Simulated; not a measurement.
Computed results, one entry a study.

```xyz
22
Lattice="2.715 0.000 0.000 -1.357 2.351 0.000 0.000 0.000 64.718" Properties=species:S:1:pos:R:3 subject="Ir(111) / 5.5 Å vacuum / Pd(111) under bias" method="plane-wave DFT, LDA, PAW files; density and current solved under bias between two reservoirs (Landauer), atoms on ideal sites; PAW set soft_1 (and 1 further level or step)" program="unnamed code" settings_of_one_run="cutoff 420 eV, 8×8×1 k-mesh, Fermi-Dirac occupations, smearing width 0.1 eV, left face Ir(111), right face Pd(111), gap 5.5 A, plane to plane, PAW set soft 1" cost="2 runs, 10 min in all on 4 threads of AMD EPYC 9R14 (Zen 4), shared host (the runs of this entry)" notes="The program’s warnings: xc potential rough in thin density. Spin-orbit coupling is left out, which matters for Ir." conductance_at_0_v="1.6e13 S/m²" current_density_at_minus_0p6_v="-1.28e13 A/m²" current_density_at_minus_0p3_v="-5.85e12 A/m²" current_density_at_0p3_v="4.76e12 A/m²" current_density_at_0p6_v="1.11e13 A/m²" voltage_drop_at_0p6_v="0.596 V"
Ir    0.000    0.000    7.000
Ir    0.000    1.567    9.217
Ir    1.357    0.784   11.433
Ir    0.000    0.000   13.650
Ir    0.000    1.567   15.867
Ir    1.357    0.784   18.083
Ir    0.000    0.000   20.300
Ir    0.000    1.567   22.517
Ir    1.357    0.784   24.733
Ir    0.000    0.000   26.950
Ir    0.000    1.567   29.167
Pd    0.000    0.000   34.667
Pd    0.000    1.567   36.972
Pd    1.357    0.784   39.277
Pd    0.000    0.000   41.582
Pd    0.000    1.567   43.887
Pd    1.357    0.784   46.192
Pd    0.000    0.000   48.498
Pd    0.000    1.567   50.803
Pd    1.357    0.784   53.108
Pd    0.000    0.000   55.413
Pd    0.000    1.567   57.718
```

[Logs are printed without paths, hosts, clocks, repeated set-up lines and the standing remarks that a program may print on its own settings, such as how far it seeks lower states.]

[Hosts, paths, dates, database ids (printed as entryN), source tags and the programs' standing remarks are cut or masked in the printed files.]
